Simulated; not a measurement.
# 2H-MoOS monolayer in a perpendicular field, part 2 of 2

What dipole does a perpendicular field induce in the 2H-MoOS monolayer, and does the gap follow? A positive field points along +c.

Plane-wave DFT, PBE-D3(BJ), built-in PAW.

So far. Step 2 (Relaxation): The lattice constant a goes from 3.004 to 2.981 Å.

## (3) Single point, field 0

A sawtooth potential applies the field, turning back in the middle of the vacuum. With the dipole correction the typed value is the field outside the slab. The induced dipole is small, so the SCF threshold is tight.

The cell differs from the one that the last finished run ended in (c 36.762 → 20.784 Å).

input.yaml reads:

```yaml
crystal:
  lattice:
    - [2.9812912849, 0.0, 0.0]
    - [-1.4906456425, 2.5818739888, 0.0]
    - [0.0, 0.0, 20.783695501]
  atoms:
    - { symbol: S, position: [0.3333333333, 0.6666666667, 0.4330317484] }
    - { symbol: Mo, position: [0.0, 0.0, 0.5114971831] }
    - { symbol: O, position: [0.3333333333, 0.6666666667, 0.5669682516] }
kpoints:
  mp_grid: { grid: [18, 18, 1] }
  band_path:
    path: [[0, 0, 0], [0.5, 0, 0], [0.33333333, 0.33333333, 0], [0, 0, 0]]
    npoints: 16
hamiltonian:
  xc: pbe
  dispersion: d3bj
scf:
  occupations: { method: fermi_dirac, width: 0.02585 }
  convergence: { dr2_threshold: 1.0e-10 }
efield:
  axis: 3
  dipole_correction: true
  ramp_position: 0.97
  ramp_width: 0.06
  amplitude: 0
output:
  dos: { projected: true, e_range: [-6, 5] }
  write_potential: true
  write_density: true
  volumetric_format: npy
  elf: true
```

Launch:

```console
$ dft run input.yaml --threads 2 --pin off --max-ram 3072MiB --backend cpu --events-out ev --progress --plain --runs-dir out
```

Numbers of over 12 decimals in the logs are rounded to 6 here.

What it wrote:

```text
[...]
Crystal: 3 atoms, lattice volume = 159.979 Å³
Basis set: ecut = 420 eV, 3045 PW (Γ)
Bands: 17, of which v1, the nominal top of the filled ones, is band 13 counted from 1 (12 counted from 0)
Symmetry: 6 space group operations
[...]
k-points: 37 of 324 (time reversal used)
[...]
SCF iter   1: F=—  HF=-6427.674539 eV  |F-HF|=—  |Δ(HF+E_count)|=         —  Δρ=5.91e-3  dr2=6.05e-2  ethr=1.77e-3  p=-0.052 e·Å  D=-5.89e-2 V/Å  ΔV_dip=1.22 eV  dr2_dipole=6.23e-4  V_vac-E_F(+/−)=6.12/4.90 eV  ⟨swp⟩=11.0  Hψ=5110  notcnv=0
efield: sawtooth ramp at fractional position 0.9700 (set: `efield.ramp_position`, or a place that a band, a saddle search or an elastic batch's reference lends), width 0.0600; the density the first Hamiltonian is built on has a dipole p = -0.052 e·Å; the dipole correction subtracts the counter field D = -5.89e-2 V/Å, which shifts the + side's vacuum level by +1.22 eV against the − side's; the planar-averaged density in the ramp window peaks in size at 1.4e-5 e/Å³
[...]
SCF iter   2: F=—  HF=-6427.707441 eV  |F-HF|=—  |Δ(HF+E_count)|=   3.29e-2  Δρ=7.99e-3  dr2=3.11e-1  ethr=2.33e-4  p=-0.035 e·Å  D=-4.01e-2 V/Å  ΔV_dip=0.83 eV  dr2_dipole=5.68e-2  V_vac-E_F(+/−)=5.71/4.87 eV  ⟨swp⟩=4.5  Hψ=1933  notcnv=0  recentre
[...]
SCF iter  14: F=-6427.670906 eV  HF=-6427.670906 eV  |F-HF|=5.46e-12  |Δ(HF+E_count)|=  4.64e-11  Δρ=3.60e-8  dr2=2.00e-12  ethr=1.00e-12  p=-0.077 e·Å  D=-8.68e-2 V/Å  ΔV_dip=1.80 eV  dr2_dipole=2.26e-13  V_vac-E_F(+/−)=6.14/4.34 eV  ⟨swp⟩=1.0  Hψ=1494  notcnv=0
SCF 1 converged in 14 iterations: F = -6427.670906 eV  dr2 = 2.00e-12
[...]
NSCF: frozen V_eff on 49 k-points
efield: sawtooth ramp at fractional position 0.9700 (kept from the solve that this one continues, or follows in the run), width 0.0600; the density the first Hamiltonian is built on has a dipole p = -0.077 e·Å; the dipole correction subtracts the counter field D = -8.68e-2 V/Å, which shifts the + side's vacuum level by +1.80 eV against the − side's; the planar-averaged density in the ramp window peaks in size at 4.7e-6 e/Å³
WARN: The output density's exchange-correlation potential varies sharply where the density is thin. Do not read a vacuum level from v_tot or v_xc, or from such a field of the output density. On a cell that repeats whose density bears no net charge and no dipole along the vacuum's axis use v_es (v_loc + v_h of the components); under efield.dipole_correction with no amplitude use v_es + v_field, which holds any externa [...]
SCF converged after 14 iterations
Free energy (F): -6427.670906 eV
[...]
Internal energy: -6427.670906 eV  (E = F + TS)
E sigma→0 (E₀):  -6427.670906 eV
Fermi energy:    -0.548436 eV
Dipole field:    D = -0.086815 V/Å  (p = -0.076753 e·Å, saw-weighted, corrected)
Work function:   Φ+ = 6.1408 eV   Φ− = 4.3365 eV
Levels:          The Fermi level and band energies are counted from a zero that moves with the ramp; work functions are not
[...]
--- Band table (eV; the first three rows and the last of 37) ---
  k-point 0: bands = [... 9 lower, -4.4075, -3.2798, -3.2798, -1.1438, 0.9689, 0.9689, 1.5898, 1.5898]
  k-point 1: bands = [... 9 lower, -4.4125, -3.3542, -3.3298, -1.1952, 0.9417, 0.9952, 1.4673, 1.6110]
  k-point 2: bands = [... 9 lower, -4.4962, -3.5169, -3.4507, -1.3706, 0.8699, 1.0140, 1.2515, 1.7210]
  k-point 36: bands = [... 9 lower, -5.8759, -4.9286, -4.1723, -2.1407, 0.0526, 1.6785, 2.2509, 2.9683]
```

The job ended after 14 s (2 threads of Arm Neoverse V1, shared host; peak memory 0.43 GiB; 27 s of CPU time).

In the SCF lines HF is the Harris–Foulkes energy and dr2 the Hartree energy of the density residual, in eV; the loop may stop once dr2 is under the threshold and the program's other checks hold. Hψ counts applications of the Hamiltonian.

This step gave:

* gap on the k-mesh: 1.196 eV
* dipole along the normal: -0.07675 e·Å
* gap along the path: 1.196 eV
* smallest direct gap along the path: 2.113 eV
* step between the vacuum levels: 1.804 eV
* ionisation energy, upper face: 6.736 eV
* electron affinity, upper face: 5.540 eV
* ionisation energy, lower face: 4.932 eV
* gap, the smaller of path and mesh: 1.196 eV

Running mean over a fixed 2.7 Å (it still follows the layers) of the planar mean; the ramp of the sawtooth is left out. The electron's electrostatic potential energy less the Fermi level by z:

| z (Å) | electron's electrostatic potential energy less the Fermi level (eV) |
| --- | --- |
| 3.0 | 4.34 |
| 3.5 | 4.34 |
| 4.0 | 4.34 |
| 4.5 | 4.34 |
| 5.0 | 4.33 |
| 5.5 | 4.33 |
| 6.0 | 4.30 |
| 6.5 | 4.15 |
| 7.0 | 3.40 |
| 7.5 | 1.19 |
| 8.0 | -1.52 |
| 8.5 | -3.84 |
| 9.0 | -7.23 |
| 9.5 | -11.7 |
| 10.0 | -13.8 |
| 10.5 | -13.6 |
| 11.0 | -12.3 |
| 11.5 | -9.59 |
| 12.0 | -4.89 |
| 12.5 | -0.152 |
| 13.0 | 3.10 |
| 13.5 | 5.30 |
| 14.0 | 6.03 |
| 14.5 | 6.12 |
| 15.0 | 6.14 |
| 15.5 | 6.14 |
| 16.0 | 6.14 |
| 16.5 | 6.14 |
| 17.0 | 6.14 |
| 17.5 | 6.14 |

The density of states has structure finer than the step of the table below, so its rows give means over 0.2 eV, whole bins alone (the curve runs from -6 to 1.83 eV). Peaks (eV: height): -5.56: 8.25, -3.41: 16.0, -3.02: 6.36, -1.86: 11.4, -1.62: 6.66, 1.11: 8.25, 1.53: 9.90.

Density of states against energy, zero at the Fermi level of the run, which the smearing sets inside the gap; means over each step:

| energy (eV) | density of states (states/eV a cell) |
| --- | --- |
| -5.8 | 1.17 |
| -5.6 | 4.88 |
| -5.4 | 4.03 |
| -5.2 | 3.23 |
| -5.0 | 2.68 |
| -4.8 | 2.81 |
| -4.6 | 0.946 |
| -4.4 | 1.50 |
| -4.2 | 0.883 |
| -4.0 | 1.11 |
| -3.8 | 1.06 |
| -3.6 | 1.93 |
| -3.4 | 6.34 |
| -3.2 | 2.80 |
| -3.0 | 4.03 |
| -2.8 | 2.13 |
| -2.6 | 0.0489 |
| -2.4 | 0 |
| -2.2 | 0 |
| -2.0 | 0.678 |
| -1.8 | 5.02 |
| -1.6 | 2.74 |
| -1.4 | 0.491 |
| -1.2 | 0.403 |
| -1.0 | 0.377 |
| -0.8 | 0.374 |
| -0.6 | 0.174 |
| -0.4 | 0 |
| -0.2 | 0 |
| 0.0 | 0 |
| 0.2 | 0 |
| 0.4 | 0 |
| 0.6 | 0.182 |
| 0.8 | 0.623 |
| 1.0 | 3.34 |
| 1.2 | 4.08 |
| 1.4 | 3.03 |
| 1.6 | 5.04 |

Projected DOS per atom over height of the atomic layer and energy from the Fermi level. Layers: S Mo O from below.

Ten even steps from '_' (0.00 states/eV) to '@' (3.05 states/eV), each cell a mean:
```
::@@..
::**..
..==__
______
______
______
______
______
______
__==..
__++::
______
______
**--..
%%::==
::__..
..__..
..__..
....--
..::++
--==##
..::--
```
Columns: height of the atomic layer (Å) from 9 to 11.8 (not evenly spaced); rows upwards: energy from the Fermi level (eV) from -5.96 to 1.78.

Electronic bands along the path, in eV, zero at the Fermi level of the run, which the smearing sets inside the gap:

| point | band 10 | band 11 | band 12 | band 13 | band 14 | band 15 | band 16 | band 17 |
| --- | --- | --- | --- | --- | --- | --- | --- | --- |
| Γ | -3.86 | -2.73 | -2.73 | -0.60 | 1.52 | 1.52 | 2.14 | 2.14 |
| halfway | -4.88 | -3.25 | -3.07 | -1.69 | 1.11 | 1.42 | 2.09 | 2.92 |
| M | -5.43 | -3.41 | -2.66 | -1.69 | 1.44 | 1.65 | 2.71 | 3.48 |
| halfway | -4.85 | -3.89 | -3.45 | -1.59 | 1.02 | 2.03 | 2.90 | 3.10 |
| K | -5.33 | -4.38 | -3.62 | -1.59 | 0.60 | 2.23 | 2.80 | 3.52 |
| halfway | -4.70 | -3.72 | -3.02 | -1.76 | 0.97 | 1.61 | 1.98 | 3.13 |
| Γ | -3.86 | -2.73 | -2.73 | -0.60 | 1.52 | 1.52 | 2.14 | 2.14 |

Valence density in the ca plane at fractional y = 0.667, with atoms of S and O within 0.2 Å of it. It is the smooth field of the valence electrons, not physical close to the nuclei.

Ten steps, logarithmic in the rise over the least value, from '0' (0.0 e/Å³) to '9' (6.3 e/Å³), each cell a mean:
```
00000000000000000123334565422100000000000000
00000000000000000123334565422100000000000000
00000000000000001234544454443210000000000000
00000000000000002456665444677520000000000000
00000000000000012565565435899631000000000000
00000000000000012565465435899731000000000000
00000000000000002456665444687520000000000000
00000000000000001245554444444210000000000000
```
Columns run along c (16.0 Å, from fractional 0.09 to 0.86 of the cell), rows up along a (3.0 Å). Atoms in or near the plane, at fractional coordinates: S at (0.43, 0.33), O at (0.57, 0.33).

ELF in the ca plane at fractional y = 0.667, with atoms of S and O within 0.2 Å of it. It is the smooth field of the valence electrons, not physical close to the nuclei.

Ten even steps from '0' (0.00) to '9' (0.94), each cell a mean:
```
00000000000001233312431110000000000000000000
00000000000001123212431110000000000000000000
00000000000135777742222454210000000000000000
00000000002589987873126888631000000000000000
00000000014799951574147579841000000000000000
00000000014799940574147569852000000000000000
00000000002689986873137888631000000000000000
00000000000246788742213565310000000000000000
```
Columns run along c (16.0 Å, from fractional 0.15 to 0.92 of the cell), rows up along a (3.0 Å). Atoms in or near the plane, at fractional coordinates: S at (0.43, 0.33), O at (0.57, 0.33).

Electrostatic potential energy in the ca plane at fractional y = 0.667, with atoms of S and O within 0.2 Å of it. With pseudopotentials it is smooth inside the atoms' cores, unlike the true potential.

Ten even steps from '0' (-38 eV) to '9' (5 eV), each cell a mean:
```
99999999999999988875336899999999999999999999
99999999999999988874336899999999999999999999
99999999999999866776557889999999999999999999
99999999999998510367776348999999999999999999
99999999999997201047882004999999999999999999
99999999999997101047871004999999999999999999
99999999999998400267775237999999999999999999
99999999999999865676567889999999999999999999
```
Columns run along c (16.0 Å, from fractional 0.15 to 0.92 of the cell; values clipped at the 3rd and 97th percentile), rows up along a (3.0 Å). Atoms in or near the plane, at fractional coordinates: S at (0.43, 0.33), O at (0.57, 0.33).

The gap is 1.20 eV, with the valence edge 6.74 eV and the conduction edge 5.54 eV under the upper vacuum level.

## (4) Atoms held, field 0.1 V/Å

input.yaml: that of step 3 with these lines changed.

```diff
@@ -25,5 +25,4 @@
   ramp_width: 0.06
-  amplitude: 0
+  amplitude: 0.1
 output:
-  dos: { projected: true, e_range: [-6, 5] }
   write_potential: true
@@ -31,2 +30 @@
   volumetric_format: npy
-  elf: true
```

What it wrote:

```text
[...]
Crystal: 3 atoms, lattice volume = 159.979 Å³
Basis set: ecut = 420 eV, 3045 PW (Γ)
Bands: 17, of which v1, the nominal top of the filled ones, is band 13 counted from 1 (12 counted from 0)
Symmetry: 6 space group operations
[...]
k-points: 37 of 324 (time reversal used)
[...]
--- Band table (eV; the first three rows and the last of 37) ---
  k-point 0: bands = [... 9 lower, -4.4363, -3.3024, -3.3024, -1.1586, 0.9512, 0.9512, 1.5633, 1.5633]
  k-point 1: bands = [... 9 lower, -4.4405, -3.3775, -3.3525, -1.2102, 0.9241, 0.9772, 1.4403, 1.5848]
  k-point 2: bands = [... 9 lower, -4.5213, -3.5429, -3.4739, -1.3859, 0.8495, 0.9949, 1.2273, 1.6960]
  k-point 36: bands = [... 9 lower, -5.8947, -4.9423, -4.1928, -2.1622, 0.0318, 1.6519, 2.2310, 2.9428]
[key lines of the parts left out:]
SCF converged after 14 iterations
Free energy (F): -6427.664145 eV
Fermi energy:    -0.566327 eV
Dipole field:    D = -0.066127 V/Å  (p = -0.058463 e·Å, saw-weighted, corrected)
```

It took 14 s on 2 threads; peak memory 0.41 GiB; 27 s of CPU time.

The dipole is -0.0585 e·Å, 0.0183 e·Å from its value without field, and the gap 1.190 eV.

## (5) Single point, field -0.1 V/Å

input.yaml: that of step 4 with these lines changed.

```diff
@@ -25,3 +25,3 @@
   ramp_width: 0.06
-  amplitude: 0.1
+  amplitude: -0.1
 output:
```

What it wrote:

```text
[...]
Crystal: 3 atoms, lattice volume = 159.979 Å³
Basis set: ecut = 420 eV, 3045 PW (Γ)
Bands: 17, of which v1, the nominal top of the filled ones, is band 13 counted from 1 (12 counted from 0)
Symmetry: 6 space group operations
[...]
k-points: 37 of 324 (time reversal used)
[...]
--- Band table (eV; the first three rows and the last of 37) ---
  k-point 0: bands = [... 9 lower, -4.3793, -3.2579, -3.2579, -1.1296, 0.9860, 0.9860, 1.6157, 1.6157]
  k-point 1: bands = [... 9 lower, -4.3852, -3.3314, -3.3077, -1.1809, 0.9585, 1.0125, 1.4936, 1.6367]
  k-point 2: bands = [... 9 lower, -4.4717, -3.4914, -3.4280, -1.3559, 0.8894, 1.0325, 1.2750, 1.7453]
  k-point 36: bands = [... 9 lower, -5.8579, -4.9154, -4.1522, -2.1198, 0.0729, 1.7044, 2.2702, 2.9931]
[key lines of the parts left out:]
SCF converged after 16 iterations
Free energy (F): -6427.679495 eV
Fermi energy:    -0.531179 eV
Dipole field:    D = -0.107474 V/Å  (p = -0.095017 e·Å, saw-weighted, corrected)
```

Elapsed: 14 s, on 2 threads; peak memory 0.41 GiB.

The dipole is -0.0950 e·Å, -0.0183 e·Å from its value without field, and the gap 1.202 eV.

## (6) Response, atoms held

This step: plane-wave DFT, PBE-D3(BJ), built-in PAW; response to a field along the normal, atoms held.

The dipoles give the slope, and the difference of two potentials shows where the field is screened.

This step gave:

```yaml
equivalent_conductor_thickness_p_eps_0ae: 4.297 Å
distance_between_the_outer_atoms: 2.784 Å
```

The dipole of the cell by applied field:

| applied field (V/Å) | dipole of the cell (e·Å) |
| --- | --- |
| -0.1000 | -0.0950 |
| 0.0000 | -0.0768 |
| 0.1000 | -0.0585 |

Local field over the applied field, running mean. From the potentials at -0.1 and 0.1 V/Å; running mean over 2.5 Å. Local field over applied field against z:

| z (Å) | local field over applied field |
| --- | --- |
| 4.5 | 0.999 |
| 5.0 | 0.997 |
| 5.5 | 0.990 |
| 6.0 | 0.970 |
| 6.5 | 0.921 |
| 7.0 | 0.815 |
| 7.5 | 0.659 |
| 8.0 | 0.482 |
| 8.5 | 0.303 |
| 9.0 | 0.162 |
| 9.5 | 0.0826 |
| 10.0 | 0.0530 |
| 10.5 | 0.0658 |
| 11.0 | 0.130 |
| 11.5 | 0.243 |
| 12.0 | 0.398 |
| 12.5 | 0.577 |
| 13.0 | 0.745 |
| 13.5 | 0.878 |
| 14.0 | 0.957 |
| 14.5 | 0.987 |
| 15.0 | 0.996 |
| 15.5 | 0.999 |
| 16.0 | 1.000 |
| 16.5 | 1.000 |

Electrons, planar mean, per unit field. The induced electron density by z:

z (Å), induced electron density (e/Å³ per V/Å) and a bar from the least value:
```
     4.04    0.00000 ###############
     4.33    0.00000 ###############
     4.76    0.00001 ###############
     5.05    0.00002 ###############
     5.48    0.00004 ################
     5.77    0.00008 ################
     6.06    0.00015 ################
     6.49    0.00038 #################
     6.78    0.00068 ##################
     7.07    0.00118 #####################
     7.51    0.00243 ##########################
     7.79    0.00338 ##############################
     8.23    0.00330 ##############################
     8.52    0.00182 #######################
     8.80    0.00092 ###################
     9.24    0.00124 #####################
     9.53    0.00019 ################
     9.81   -0.00094 ###########
    10.25   -0.00030 ##############
    10.54    0.00044 #################
    10.97   -0.00006 ###############
    11.26   -0.00096 ###########
    11.55   -0.00216 ######
    11.98   -0.00195 #######
    12.27   -0.00358 
    12.56   -0.00349 
    12.99   -0.00179 ########
    13.28   -0.00097 ###########
    13.71   -0.00036 ##############
    14.00   -0.00018 ###############
    14.29   -0.00008 ###############
    14.72   -0.00003 ###############
    15.01   -0.00001 ###############
    15.30   -0.00001 ###############
    15.73    0.00000 ###############
    16.02    0.00000 ###############
    16.45    0.00000 ###############
    16.74    0.00000 ###############
```

The smaller of the gaps on the path and on the k-mesh, counted as 0 under 0.03 eV. The gap by applied field:

| applied field (V/Å) | gap (eV) |
| --- | --- |
| -0.1000 | 1.20 |
| 0.0000 | 1.20 |
| 0.1000 | 1.19 |

By hand: between -0.1 and 0.1 V/Å the dipole changes by 0.03655 e·Å, a slope of 0.1828 e·Å²/V. A perfect conductor of thickness t has p = ε₀AEt, so t = 180.95 × 0.1828 / 7.697 = 4.30 Å (e/ε₀ = 180.95 V·Å, A in Å²).

The induced dipole is that of a conductor 4.30 Å thick.

## (7) Outcome

| Item | Value |
| --- | --- |
| gap without field | 1.20 eV |
| ionisation energy, upper face | 6.74 eV |
| electron affinity, upper face | 5.54 eV |
| step between the vacuum levels | 1.80 eV |
| equivalent conductor thickness, atoms held | 4.30 Å |

What this shows: The induced dipole equals that of a perfect conductor 4.30 Å thick, while the outer atoms lie 2.78 Å apart; an out-of-plane ε follows only once a thickness t is chosen, by 1 − 1/ε = 4.30 Å / t. The two faces differ: the vacuum level above lies 1.80 eV higher than the one below. The gap stays within 0.01 eV of 1.20 eV over the fields run, up to 0.1 V/Å in size. Semilocal functionals give gaps that are too small, and excitons are not included. Spin-orbit coupling is left out, which matters for the bands of elements this heavy.

[Logs are printed without paths, hosts, clocks, repeated set-up lines and the standing remarks that a program may print on its own settings, such as how far it seeks lower states.]

[Hosts, paths, dates, database ids (printed as entryN), source tags and the programs' standing remarks are cut or masked in the printed files.]

[Maps of the electrostatic potential energy from the program leave out the sawtooth potential of an applied field or a dipole correction, so their vacuum need not be flat; planar profiles and work functions include it.]

[The density of states shown here was stored with 400 of the rows of the run's finer table, so its peaks can read low, often by over a quarter, or be missed, and its means over a window can be off by a tenth or more.]
